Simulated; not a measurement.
## Lattice dynamics of (BeTe)1(CuBr)2 [001] superlattice, started as zinc blende

Aim: the vibrations of (BeTe)1(CuBr)2 [001] superlattice, started as zinc blende, their spectra, and whether the structure is stable.

Method: DFT PBEsol, scalar-relativistic, plane waves, PAW.

The structure was built from a prototype and need not be the compound's stable phase.

**1. Set-up**

Symmetry: Imm2, No. 44, orthorhombic system. Conventional cell: a = 4.009 Å, b = 4.009 Å, c = 17.010 Å, α = 90.00°, β = 90.00°, γ = 90.00°. Be has 2 Te at 2.46 Å and 2 Br at 2.46 Å nearest. Nearest to Br lie 4 Cu at 2.46 Å. Nearest to Br lie 2 Cu at 2.46 Å and 2 Be at 2.46 Å. Nearest to Cu lie 2 Te at 2.46 Å and 2 Br at 2.46 Å. Nearest to Cu lie 4 Br at 2.46 Å. Nearest to Te lie 2 Cu at 2.46 Å and 2 Be at 2.46 Å. Farther neighbours and most contacts between anions are not listed.

As a file:

```cif
data_structure
_symmetry_space_group_name_H-M 'P 1'
_symmetry_Int_Tables_number 1
_cell_length_a 4.0093
_cell_length_b 4.0093
_cell_length_c 8.9651
_cell_angle_alpha 102.921
_cell_angle_beta 77.079
_cell_angle_gamma 90.000
_cell_volume 136.71
loop_
_atom_site_label
_atom_site_type_symbol
_atom_site_fract_x
_atom_site_fract_y
_atom_site_fract_z
_atom_site_occupancy
Be1 Be 0.00000 0.00000 0.00000 1
Br2 Br 0.75000 0.75000 0.50000 1
Br3 Br 0.08333 0.41667 0.83333 1
Cu4 Cu 0.33333 0.66667 0.33333 1
Cu5 Cu 0.66667 0.33333 0.66667 1
Te6 Te 0.41667 0.08333 0.16667 1
```

**2. Coarse relaxation**

A rough relaxation comes first, because large forces or stress need no tight tolerances yet.

The input, input.yaml:

```yaml
crystal:
  lattice:
    - [2.835, 2.835, 0.0]
    - [-2.835, 2.835, 0.0]
    - [2.835, 0.0, 8.505]
  atoms:
    - { symbol: Be, position: [0.0, 0.0, 0.0] }
    - { symbol: Br, position: [0.75, 0.75, 0.5] }
    - { symbol: Br, position: [0.083333, 0.416667, 0.833333] }
    - { symbol: Cu, position: [0.333333, 0.666667, 0.333333] }
    - { symbol: Cu, position: [0.666667, 0.333333, 0.666667] }
    - { symbol: Te, position: [0.416667, 0.083333, 0.166667] }
kpoints:
  mp_grid: { grid: [6, 6, 6] }
hamiltonian:
  xc: pbesol
scf:
  occupations: { method: gaussian, width: 0.1 }
output:
  forces: true
  stress: true
  eigenvalues: true
relax:
  adjacent_minimum: "off"
  f_tol: 0.05
  max_steps: 80
  cell: { stress_tol: 0.5 }
```

Started as:

```sh
$ dft run input.yaml --threads 4 --pin off --max-ram 14336MiB --backend cpu --events-out ev --progress --plain --runs-dir out
```

Numbers of over 12 decimals in the logs are rounded to 6 here.

What it wrote:

```text
[...]
- [-2.874166, 2.874166, 1.1769403967594063e-17]
    - [2.833143, -0.041023, 8.253816]
  atoms:
    - { symbol: Be, position: [-0.00104174, 0.00104174, 0.00208349] }
    - { symbol: Br, position: [0.744715, 0.755285, 0.510571] }
    - { symbol: Br, position: [0.079746, 0.420254, 0.840508] }
    - { symbol: Cu, position: [0.336602, 0.663398, 0.326796] }
    - { symbol: Cu, position: [0.667325, 0.332675, 0.665350] }
    - { symbol: Te, position: [0.422654, 0.077346, 0.154693] }
[key lines of the parts left out:]
SCF converged after 7 iterations
Free energy (F): -25643.657902 eV
Fermi energy:    8.151459 eV
P = ⅓ Tr σ = 0.0723 GPa (0.723 kbar)
```

The job ended after 36 s (4 threads of Intel Xeon Platinum 8375C at 2.90GHz (Ice Lake), shared host; peak memory 0.65 GiB).

Step by step:

```
step  energy less that of the first step (eV)  largest force component (eV/Å)  pressure (GPa)  volume (Å³)
   1                                   0.0000                          1.2325           -1.52       136.71
   2                                  -0.0588                          0.9604            1.19       130.72
   3                                  -0.1418                          0.1485           -0.31       133.25
   4                                  -0.1452                          0.0860           -0.08       132.72
   5                                  -0.1469                          0.0332            0.07       132.47
  6*                                  -0.1458                          0.0334            0.07       132.47
```

Relaxation steps marked * repeat the geometry before them on a plane-wave basis chosen anew for their cell, so energy and pressure can jump there.

The run keeps the 4 symmetry operations that it works with, so distortions that break them were not tested.

```
conventional cell, symmetrised  before   after  change
                         a (Å)   4.009   3.949  -1.5 %
                         b (Å)   4.009   4.065  +1.4 %
                         c (Å)  17.010  16.508  -3.0 %
              volume (Å³/atom)   22.79   22.08  -3.1 %
```

The atoms that moved most (Å, as changes of fractional coordinates times the final cell):

```
atom     dx     dy      dz  length
 Te6  0.000  0.000  -0.099   0.099
 Br2  0.000  0.000   0.087   0.087
 Br3  0.000  0.000   0.059   0.059
 Cu4  0.000  0.000  -0.054   0.054
 Be1  0.000  0.000   0.017   0.017
 Cu5  0.000  0.000  -0.011   0.011
```

The relaxed structure:

```cif
data_structure
_symmetry_space_group_name_H-M 'P 1'
_symmetry_Int_Tables_number 1
_cell_length_a 3.9487
_cell_length_b 4.0647
_cell_length_c 8.7266
_cell_angle_alpha 103.467
_cell_angle_beta 76.924
_cell_angle_gamma 90.000
_cell_volume 132.47
loop_
_atom_site_label
_atom_site_type_symbol
_atom_site_fract_x
_atom_site_fract_y
_atom_site_fract_z
_atom_site_occupancy
Be1 Be 0.99896 0.00104 0.00208 1
Br2 Br 0.74471 0.75529 0.51057 1
Br3 Br 0.07975 0.42025 0.84051 1
Cu4 Cu 0.33660 0.66340 0.32680 1
Cu5 Cu 0.66733 0.33267 0.66535 1
Te6 Te 0.42265 0.07735 0.15469 1
```

Numbers from this step:

* pressure: 0.07229 GPa
* volume per atom: 22.08 Å³
* gap on the k-mesh: 0.3433 eV
* direct gap on mesh: 0.4475 eV

In this step the volume went from 22.79 to 22.08 Å³/atom.

**3. Relaxation**

Harmonic phonons are second derivatives at a point where the forces vanish, and they are wanted at zero stress, so atoms and cell are relaxed first.

The input, input.yaml:

```yaml
crystal:
  lattice:
    - [2.7921196089, 2.7921196089, 0.0]
    - [-2.8741655455, 2.8741655455, 0.0]
    - [2.8331425772, -0.0410229683, 8.2538157212]
  atoms:
    - { symbol: Be, position: [-0.0010417442, 0.0010417442, 0.0020834885] }
    - { symbol: Br, position: [0.7447147393, 0.7552852607, 0.5105705214] }
    - { symbol: Br, position: [0.0797462353, 0.4202537647, 0.8405075294] }
    - { symbol: Cu, position: [0.3366019711, 0.6633980289, 0.3267960578] }
    - { symbol: Cu, position: [0.6673252453, 0.3326747547, 0.6653495095] }
    - { symbol: Te, position: [0.4226535533, 0.0773464467, 0.1546928934] }
kpoints:
  mp_grid: { grid: [8, 8, 8] }
hamiltonian:
  xc: pbesol
scf:
  occupations: { method: gaussian, width: 0.02 }
output:
  forces: true
  stress: true
  eigenvalues: true
relax:
  adjacent_minimum: "off"
  f_tol: 0.005
  max_steps: 80
  cell: { stress_tol: 0.05 }
```

What it wrote:

```text
[...]
Crystal: 6 atoms, lattice volume = 132.474 Å³
Basis set: ecut = 420 eV, 2607 PW (Γ), exchange–correlation on 54×60×120 points (8 copies of the dense FFT grid, shifted against one another)
Bands: 42, of which v1, the nominal top of the filled ones, is band 35 counted from 1 (34 counted from 0)
Symmetry: 4 space group operations
[...]
k-points: 95 of 512 (time reversal used)
[...]
- [2.793622, 2.793622, 0]
    - [-2.874275, 2.874275, 0]
    - [2.833948, -0.040327, 8.261671]
  atoms:
    - { symbol: Be, position: [-0.00108426, 0.00108426, 0.00216852] }
    - { symbol: Br, position: [0.744599, 0.755401, 0.510803] }
    - { symbol: Br, position: [0.079433, 0.420567, 0.841134] }
    - { symbol: Cu, position: [0.336714, 0.663286, 0.326573] }
    - { symbol: Cu, position: [0.667813, 0.332187, 0.664375] }
    - { symbol: Te, position: [0.422527, 0.077473, 0.154947] }
[key lines of the parts left out:]
SCF converged after 7 iterations
Free energy (F): -25643.661887 eV
Fermi energy:    8.108110 eV
P = ⅓ Tr σ = -0.0045 GPa (-0.045 kbar)
```

Wall time 56 s (4 threads); peak memory 0.8 GiB; 3.5 min of CPU time.

Step by step:

```
step  energy less that of the first step (eV)  largest force component (eV/Å)  pressure (GPa)  volume (Å³)
   1                                   0.0000                          0.0331            0.07       132.47
   2                                  -0.0001                          0.0262            0.02       132.59
   3                                  -0.0002                          0.0072           -0.01       132.67
   4                                  -0.0003                          0.0040            0.00       132.68
  5*                                  -0.0003                          0.0040            0.00       132.68
```

Relaxation steps marked * repeat the geometry before them on a plane-wave basis chosen anew for their cell, so energy and pressure can jump there.

The run keeps the 4 symmetry operations that it works with, so distortions that break them were not tested.

```
conventional cell, symmetrised  before   after  change
                         a (Å)   3.949   3.951  +0.1 %
                         b (Å)   4.065   4.065  +0.0 %
                         c (Å)  16.508  16.523  +0.1 %
              volume (Å³/atom)   22.08   22.11  +0.2 %
```

The relaxed structure:

```xyz
6
Lattice="2.7936 2.7936 0.0000 -2.8743 2.8743 0.0000 2.8339 -0.0403 8.2617" Properties=species:S:1:pos:R:3 pbc="T T T"
Be    0.0000    0.0000    0.0179
Br    1.3565    4.2308    4.2201
Br    1.3968    1.3968    6.9492
Cu   -0.0403    2.8339    2.6980
Cu    2.7936    2.7936    5.4888
Te    1.3968    1.3968    1.2801
```

This step gave:

* pressure: -0.004538 GPa
* gap on the k-mesh: 0.3373 eV
* volume per atom: 22.11 Å³
* direct gap on mesh: 0.4414 eV

In this step the volume went from 22.08 to 22.11 Å³/atom.

**4. Relaxing to small forces for the phonons**

Phonons need a cell at rest on their own settings, so the relaxation is repeated with tight tolerances on forces and stress on the k mesh and occupations of the first response run.

The input, input.yaml:

```yaml
crystal:
  lattice:
    - [2.7936217231, 2.7936217231, 0.0]
    - [-2.8742751507, 2.8742751507, 0.0]
    - [2.8339484369, -0.0403267138, 8.2616705313]
  atoms:
    - { symbol: Be, position: [-0.0010842577, 0.0010842577, 0.0021685154] }
    - { symbol: Br, position: [0.7445987471, 0.7554012529, 0.5108025058] }
    - { symbol: Br, position: [0.0794327622, 0.4205672378, 0.8411344756] }
    - { symbol: Cu, position: [0.3367135605, 0.6632864395, 0.326572879] }
    - { symbol: Cu, position: [0.6678125098, 0.3321874902, 0.6643749805] }
    - { symbol: Te, position: [0.4225266782, 0.0774733218, 0.1549466437] }
kpoints:
  mp_grid: { grid: [8, 8, 8] }
hamiltonian:
  xc: pbesol
scf:
  occupations: { method: fixed }
output:
  forces: true
  stress: true
  eigenvalues: true
relax:
  adjacent_minimum: "off"
  f_tol: 0.001
  max_steps: 60
  cell: { stress_tol: 0.01 }
```

What it wrote:

```text
[...]
Crystal: 6 atoms, lattice volume = 132.676 Å³
Basis set: ecut = 420 eV, 2607 PW (Γ), exchange–correlation on 54×60×120 points (8 copies of the dense FFT grid, shifted against one another)
Bands: 42, of which v1, the nominal top of the filled ones, is band 35 counted from 1 (34 counted from 0)
Symmetry: 4 space group operations
[...]
k-points: 95 of 512 (time reversal used)
[...]
- [2.793383, 2.793383, 0]
    - [-2.874470, 2.874470, 0]
    - [2.833926, -0.040543, 8.261305]
  atoms:
    - { symbol: Be, position: [-0.00110408, 0.00110408, 0.00220816] }
    - { symbol: Br, position: [0.744598, 0.755402, 0.510804] }
    - { symbol: Br, position: [0.079415, 0.420585, 0.841169] }
    - { symbol: Cu, position: [0.336739, 0.663261, 0.326521] }
    - { symbol: Cu, position: [0.667811, 0.332189, 0.664379] }
    - { symbol: Te, position: [0.422541, 0.077459, 0.154919] }
[key lines of the parts left out:]
SCF converged after 10 iterations
Free energy (F): -25643.661887 eV
Fermi energy:    7.937854 eV
P = ⅓ Tr σ = 0.0010 GPa (0.010 kbar)
```

Wall time 45 s (4 threads); peak memory 0.79 GiB.

Little changed from the start: no atom moved by 0.005 Å and no cell edge by 0.1 %.

Numbers from this step:

| Property | Result |
| --- | --- |
| pressure | 0.001029 GPa |
| gap on the k-mesh | 0.3388 eV |
| direct gap on mesh | 0.4428 eV |

The largest force component left is 0.48 meV/Å and the pressure is 0.001 GPa, within the tolerances set. The cell now holds 22.11 Å³/atom.

(Part 1 of 2 ends here.)

[Logs are printed without paths, hosts, clocks, repeated set-up lines and the standing remarks that a program may print on its own settings, such as how far it seeks lower states.]

[Hosts, paths, dates, database ids (printed as entryN), source tags and the programs' standing remarks are cut or masked in the printed files.]
